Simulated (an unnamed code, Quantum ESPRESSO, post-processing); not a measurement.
# 1 layers of hexagonal BN between Cu(111) leads, 2.3 Å off each face: ballistic transmission, part 4 of 4

How well does the junction conduct in the ballistic limit? It is: 1 layers of hexagonal BN between Cu(111) leads, 2.3 Å off each face.

Quantum ESPRESSO 7.5; plane-wave DFT, PBE, GBRV ultrasoft pseudopotentials; cross-check by the unnamed code with PAW datasets.

So far. Step 2 (SCF with pw.x): The run needed 21 iterations to bring the estimated error under 1e-07 Ry; the largest force on any atom, held or free, is 1.00 eV/Å. Step 3 (Transmission with pwcond.x): At no point does T exceed the number of channels.

**5. The same in the unnamed code**

A second code with its own PAW datasets, on the same atoms.

Level of this step: plane-wave DFT, PBE, unnamed-code PAW (unnamed code).

The input, input.yaml:

```yaml
crystal:
  lattice:
    - [2.5738686835, 0.0, 0.0]
    - [1.2869343418, 2.2290356659, 0.0]
    - [0.0, 0.0, 29.8186597582]
  atoms:
    - { symbol: Cu, position: [0.0, 0.0, 0.0] }
    - { symbol: Cu, position: [0.333333333, 0.333333333, 0.0704778483] }
    - { symbol: Cu, position: [0.666666667, 0.666666667, 0.1409556967] }
    - { symbol: Cu, position: [0.0, 0.0, 0.211433545] }
    - { symbol: Cu, position: [0.333333333, 0.333333333, 0.2819113933] }
    - { symbol: Cu, position: [0.666666667, 0.666666667, 0.3523892417] }
    - { symbol: B, position: [0.666666667, 0.666666667, 0.4295221517] }
    - { symbol: "N", position: [0.0, 0.0, 0.4295221517] }
    - { symbol: Cu, position: [0.666666667, 0.666666667, 0.5066550617] }
    - { symbol: Cu, position: [0.0, 0.0, 0.57713291] }
    - { symbol: Cu, position: [0.333333333, 0.333333333, 0.6476107583] }
    - { symbol: Cu, position: [0.666666667, 0.666666667, 0.7180886067] }
    - { symbol: Cu, position: [0.0, 0.0, 0.788566455] }
    - { symbol: Cu, position: [0.333333333, 0.333333333, 0.8590443033] }
    - { symbol: Cu, position: [0.666666667, 0.666666667, 0.9295221517] }
kpoints:
  mp_grid: { grid: [11, 11, 1] }
hamiltonian:
  xc: pbe
scf:
  occupations: { method: fermi_dirac, width: 0.1 }
  convergence: { dr2_threshold: 1.0e-08 }
output:
  transmission: { leads: [[0, 3]], e_range: [-0.4, 0.4], de: 0.4, kmesh: [8, 8] }
  write_potential: true
  write_density: true
  volumetric_format: npy
  elf: true
```

Command:

```
$ dft run input.yaml --threads 4 --pin off --max-ram 8192MiB --backend cpu --events-out ev --progress --plain --runs-dir out
```

Numbers of over 12 decimals in the logs are rounded to 6 here.

Log:

```text
Engine: dft, aarch64-unknown-linux-gnu
Pseudopotentials: kind: paw
Pseudopotential: Cu, paw, valence charge 19, recommended cutoff 420 eV (normal), Cu.paw
Pseudopotential: B, paw, valence charge 3, recommended cutoff 420 eV (normal), B.paw
Pseudopotential: N, paw, valence charge 5, recommended cutoff 420 eV (normal), N.paw
Functional definition: PBE
  parameter kappa = 0.804
  parameter beta = 0.066725
  exchange = pbe_x(kappa = kappa, mu = beta*pi^2/3)
  correlation = pbe_c(beta = beta)
Crystal: 15 atoms, lattice volume = 171.077 Å³
Basis set: ecut = 420 eV, 3441 PW (Γ)
Bands: 153, of which v1, the nominal top of the filled ones, is band 128 counted from 1 (127 counted from 0)
Symmetry: 6 space group operations
Space group: P3m1 (ITA 156), of the structure as read, at distance tolerance 5.6e-5 Å
k-points: 16 of 121 (time reversal used)
Non-local potential: Cu, projectors of the file, l = 0: 3, l = 1: 2, l = 2: 3, l = 3: 1
Non-local potential: B, projectors of the file, l = 0: 2, l = 1: 2, l = 2: 1
Non-local potential: N, projectors of the file, l = 0: 2, l = 1: 2, l = 2: 1
PAW form: soft (Blöchl's): semilocal exchange-correlation on the pseudo side does not see the compensation charge
PAW one-centre angular grid: Cu, 590 points (default); XC on 64 Gauss nodes
PAW one-centre angular grid: B, 110 points (default); XC on 64 Gauss nodes
PAW one-centre angular grid: N, 110 points (default); XC on 64 Gauss nodes
Initial density: superposition of atomic densities (neutral atoms: chi_scale 0, normalization atom), corrected by the library's trained network
Initial wavefunctions: pseudopotential atomic-orbital guess
Functional: x = pbe(κ = 0.804, μ = 0.219515), c = pbe(β = 0.066725)
SCF iter   1: F=—  HF=-86668.065010 eV  |F-HF|=—  |Δ(HF+E_count)|=         —  Δρ=9.15e-3  dr2=1.80e0  ethr=1.77e-3  ⟨swp⟩=4.9  Hψ=7198  notcnv=0  defer=170
preconditioner: auto → Kerker (q_TF=auto, 2.916 Å⁻¹)  [metal: Δε(μ)=0.028 eV  Ē_g=10.149 eV  σ=0.100 eV  W_gap=0.07  n_scr=68 (ndim 8)  ℏωp=34.9 eV  f_vac=0.000  D(μ)=3.84/eV (n_scr^D=18)]
SCF iter   2: F=—  HF=-86668.047691 eV  |F-HF|=—  |Δ(HF+E_count)|=   1.73e-2  Δρ=3.80e-3  dr2=1.05e0  ethr=7.06e-4  ⟨swp⟩=1.3  Hψ=2845  notcnv=0  defer=169
SCF iter   3: F=—  HF=-86668.035033 eV  |F-HF|=—  |Δ(HF+E_count)|=   1.27e-2  Δρ=4.49e-3  dr2=4.44e-1  ethr=4.13e-4  ⟨swp⟩=1.4  Hψ=2268  notcnv=0  defer=169
SCF iter   4: F=—  HF=-86668.025105 eV  |F-HF|=—  |Δ(HF+E_count)|=   9.93e-3  Δρ=2.01e-3  dr2=4.00e-2  ethr=1.74e-4  ⟨swp⟩=1.0  Hψ=2816  notcnv=0  defer=170
SCF iter   5: F=—  HF=-86668.023632 eV  |F-HF|=—  |Δ(HF+E_count)|=   1.47e-3  Δρ=5.04e-4  dr2=8.80e-3  ethr=1.57e-5  ⟨swp⟩=2.0  Hψ=2310  notcnv=0  defer=170
SCF iter   6: F=—  HF=-86668.023499 eV  |F-HF|=—  |Δ(HF+E_count)|=   1.33e-4  Δρ=3.72e-4  dr2=6.14e-4  ethr=3.45e-6  ⟨swp⟩=1.0  Hψ=2241  notcnv=0  defer=170
SCF iter   7: F=—  HF=-86668.023530 eV  |F-HF|=—  |Δ(HF+E_count)|=   3.07e-5  Δρ=5.03e-4  dr2=5.46e-4  ethr=2.41e-7  ⟨swp⟩=2.2  Hψ=4080  notcnv=0  defer=170
SCF iter   8: F=—  HF=-86668.023455 eV  |F-HF|=—  |Δ(HF+E_count)|=   7.44e-5  Δρ=6.01e-5  dr2=4.59e-5  ethr=2.14e-7  ⟨swp⟩=2.0  Hψ=3081  notcnv=0  defer=170
SCF iter   9: F=—  HF=-86668.023406 eV  |F-HF|=—  |Δ(HF+E_count)|=   4.90e-5  Δρ=2.31e-5  dr2=6.06e-6  ethr=1.80e-8  ⟨swp⟩=1.4  Hψ=2252  notcnv=0  defer=170
SCF iter  10: F=—  HF=-86668.023406 eV  |F-HF|=—  |Δ(HF+E_count)|=   1.73e-7  Δρ=1.46e-5  dr2=1.32e-6  ethr=2.38e-9  ⟨swp⟩=2.0  Hψ=2633  notcnv=0  defer=170
SCF iter  11: F=—  HF=-86668.023406 eV  |F-HF|=—  |Δ(HF+E_count)|=   8.65e-8  Δρ=1.26e-5  dr2=4.58e-7  ethr=5.16e-10  ⟨swp⟩=2.0  Hψ=3413  notcnv=0  defer=170
SCF iter  12: F=—  HF=-86668.023406 eV  |F-HF|=—  |Δ(HF+E_count)|=   5.55e-8  Δρ=4.02e-6  dr2=1.16e-7  ethr=1.80e-10  ⟨swp⟩=2.0  Hψ=3133  notcnv=0  defer=170
SCF iter  13: F=—  HF=-86668.023406 eV  |F-HF|=—  |Δ(HF+E_count)|=   1.29e-8  Δρ=2.79e-6  dr2=5.33e-8  ethr=4.57e-11  ⟨swp⟩=2.1  Hψ=3122  notcnv=0  defer=170
SCF iter  14: F=-86668.023406 eV  HF=-86668.023406 eV  |F-HF|=7.54e-9  |Δ(HF+E_count)|=   1.40e-9  Δρ=1.15e-6  dr2=7.45e-9  ethr=3.92e-12  ⟨swp⟩=7.8  Hψ=9244  notcnv=0
SCF 1 converged in 14 iterations: F = -86668.023406 eV  dr2 = 7.45e-9
  greatest PAW one-centre occupation: 1.000 electrons in one spin orbital (limit 2), on the Cu atom at site 8 (counted from 0), in its partial waves of l = 0
transmission: 37 of 370 steps passed
transmission: 74 of 370 steps passed
[...]
transmission: 370 of 370 steps passed
SCF converged after 14 iterations
Free energy (F): -86668.023406 eV
Harris-Foulkes:  -86668.023406 eV  (|F-HF|=7.54e-9)
Internal energy: -86667.893230 eV  (E = F + TS)
E sigma→0 (E₀):  -86667.958318 eV
Entropy (-TS):   -0.130176 eV (-8.678 meV/atom)
Fermi energy:    15.970428 eV
--- Per-component energies (eV) ---
  E_band       = -4832.396974
  E_kinetic    = 4079.177258
  E_local      = -68044.302291  (includes V_loc(G=0)·N_el)
  E_nonlocal   = 5131.262178
  E_hartree    = 30761.343112
  E_xc         = -1253.994802
  E_vxc        = -1613.623725  (∫ρ·V_xc dr)
  E_paw        = -21829.801600  (= ΣΔE_a)
  E_vpaw       = -5907.599568  (= ΣTr[D̂ρ^β])
  E_aug_tail   = 0.003205  (compensation charges beyond the density's cutoff)
  E_ewald      = -35511.580290
  E_smearing   = -0.130176  (= −TS)
  E_closure    = 0.000000  (closes the sum)
  Σ components = -86668.023406   (vs F -86668.023406, Δ=0.00e0)
--- Band table (eV; the first three rows and the last of 16) ---
  k-point 0: bands = [... 124 lower, 14.1092, 14.1092, 14.2015, 14.2015, 14.2806, 14.2806, 14.3341, 14.3341, ... 21 higher]
  k-point 1: bands = [... 124 lower, 14.1163, 14.1248, 14.2100, 14.2880, 14.3356, 14.3420, 14.6613, 14.8832, ... 21 higher]
  k-point 2: bands = [... 124 lower, 14.2255, 14.3038, 14.3059, 14.3606, 14.4638, 14.8299, 15.4078, 15.7650, ... 21 higher]
  k-point 15: bands = [... 124 lower, 18.3362, 18.3612, 18.4009, 18.5236, 18.6638, 18.8756, 19.0842, 19.3426, ... 21 higher]
--- Transmission ---
  basis      : 55 plane waves across, 37 finite elements along
  points     : 10, standing for a mesh of 8 x 8
  energies   : 3 from -0.400000 to 0.400000 eV about the Fermi level, 0.400000 eV apart; the leads are filled to 0.000000 eV, and channels, transmission and decay are at 0.000000 eV
  crystal 0  : Cu3, at the sites [0, 3], period 6.3047 Å, over 27.32 Å; its Hamiltonian steps by up to 74.5 meV: too much for a lead, lay more layers or, if its atoms are ordered, name the step of that order
    offset         : up to 0.0000 Å between an atom of the period and one for which it stands
    channels       : 8.906250e-1 a spin
    conductance    : none, the energies end too early or step too widely for 300 K: set another output.transmission.e_range or a lower de, or, where they end at an eighth of basis.ecutwfc, a higher one
    slowest decay  : 0.1778 /Å at (0.0000, 0.0000)
  junction   : crystal 0 to crystal 0, -1.75 to 21.77 Å
    transmission   : 2.247469e-1 a spin
    conductance    : none, the energies end too early or step too widely for 300 K: set another output.transmission.e_range or a lower de, or, where they end at an eighth of basis.ecutwfc, a higher one
```

It took 20 s on 4 threads of Arm Neoverse V2, shared host; peak memory 0.94 GiB; 78 s of CPU time.

Read from the output:

* free energy: -86668.0234 eV
* energy at zero smearing: -86667.9583 eV
* smearing term TS: 0.1302 eV
* Fermi energy: 15.97 eV
* symmetry operations: 6
* transmission at the Fermi level, one spin: 0.2247
* step of the lead's Hamiltonian over a period: 74.5 meV

Per spin; mean over the k mesh across the current. Transmission, zone mean against energy, zero at the Fermi level:

```tsv
energy (eV)	transmission, zone mean
-0.400	0.237
0.000	0.225
0.400	0.235
```

Per spin; mean over the k mesh across the current. Open channels, zone mean against energy, zero at the Fermi level:

```tsv
energy (eV)	open channels, zone mean
-0.400	0.797
0.000	0.891
0.400	0.891
```

ELF in the ca plane at fractional y = 0.667, with atoms of Cu and B within 0.2 Å of it. It is the smooth field of the valence electrons, not physical close to the nuclei.

Ten even steps from '0' (0.00) to '9' (0.83), each cell a mean:
```
22222222222222233212477752123322222222222222
22332222222322267323432343237622222222222332
22333222233322389423410143249832233322223332
22322222222222256322443442236522222222222232
22222222222222222212478742122222222222222222
22222222222222222211478741122222212222222222
22222222222222222211478741122222122222222212
22222222222122222211478741122222222222222222
```
Columns run along c (16.0 Å, from fractional 0.16 to 0.70 of the cell), rows up along a (2.6 Å). Atoms in or near the plane, at fractional coordinates: Cu at (0.35, 0.67), B at (0.43, 0.67), Cu at (0.51, 0.67).

Electrostatic potential energy in the ca plane at fractional y = 0.667, with atoms of Cu and B within 0.2 Å of it. With pseudopotentials it is smooth inside the atoms' cores, unlike the true potential.

Values in eV, 5 rows by 16 columns, each cell a mean:
```
  9  14  17  15  15 -16  -5   4  -8   8 -24  10  14  17  15  15
  3  17  18  17  15 -29 -17  -7 -26   1 -37   4  17  18  17  15
 10  14  17  14  15 -14  -4   5  -7   9 -22  10  14  17  13  15
 16   1  13   2  11  13  14  14  10  16  11  16   1  13   2  12
 16   1  13   3  12  13  14  14  10  16  11  15   0  13   3  12
```
Columns run along c (16.0 Å, from fractional 0.16 to 0.70 of the cell; values clipped at the 3rd and 97th percentile), rows up along a (2.6 Å). Atoms in or near the plane, at fractional coordinates: Cu at (0.35, 0.67), B at (0.43, 0.67), Cu at (0.51, 0.67).

The unnamed code finds T = 0.225 against pwcond's 0.221.

**6. All levels side by side**

All levels:

```tsv
step	T at the Fermi level (per spin)	conductance (G0)	r.m.s. T(E) from the first	CPU time of the step (s)	peak memory (GiB)
unnamed code	0.2247	-	0	78.2	0.935
pwcond	0.221	0.221	0.003087	-	-
pwcond, changed setting	0.2206	0.2206	0.003247	-	-
```

Per spin; mean over the k mesh across the current. The transmission, zone mean by energy, zero at the Fermi level:

```tsv
energy (eV)	unnamed code	pwcond	pwcond, changed setting
-0.400	0.237	0.238	0.237
0.000	0.225	0.221	0.221
0.400	0.235	0.239	0.239
```

**7. By hand**

The Landauer sum over the mesh, Σ w T = 0.1875 × 0.304 + 0.0938 × 0.432 + 0.0938 × 0.418 + … = 0.2210.

G = 0.221 × 77.48 µS = 17.1 µS a cell. Times the area of 5.737 Å², the resistance-area product is A/G = 3.35 fΩ m², the leads' contact resistance included.

Free electrons at 1 an atom (3 atoms in 36.2 Å³) have k_F = 1.349 1/Å and offer A k_F²/4π = 0.83 channels per spin; the lead has 0.89 on this mesh.

**8. Outcome**

```yaml
conductance_from_t_at_the_fermi_level_a_cell: 0.221 G₀
conductance_per_area: 298 S/μm²
lead_channels_per_spin: 0.89
the_same_conductance_by_dft: 0.225 G₀
```

The junction conducts 0.221 G₀ a cell at the Fermi level (PBE, GBRV ultrasoft). At the Fermi level the junction passes 25 % of what the leads offer. At the Fermi level pwcond and the unnamed code differ by 1.7 %, a close match. The unnamed code finds a step of 74 meV across the lead's period inside the junction cell: the lead is too short to be bulk-like, which bears on both codes. The mean rests on 10 distinct points, the heaviest weighing 0.19, and the mesh was not tested, so even the second digit is unsure. Over -0.4 to 0.4 eV, T lies between 0.22 and 0.24 per spin. The geometry is as built, not relaxed, and the leads are short. A semilocal barrier gap is too small, so real barriers mostly pass less.

[Logs are printed without paths, hosts, clocks, repeated set-up lines and the standing remarks that a program may print on its own settings, such as how far it seeks lower states.]

[Hosts, paths, dates, database ids (printed as entryN), source tags and the programs' standing remarks are cut or masked in the printed files.]

[Maps of the electrostatic potential energy from the unnamed code leave out the sawtooth potential of an applied field or a dipole correction, so their vacuum need not be flat; planar profiles and work functions include it.]
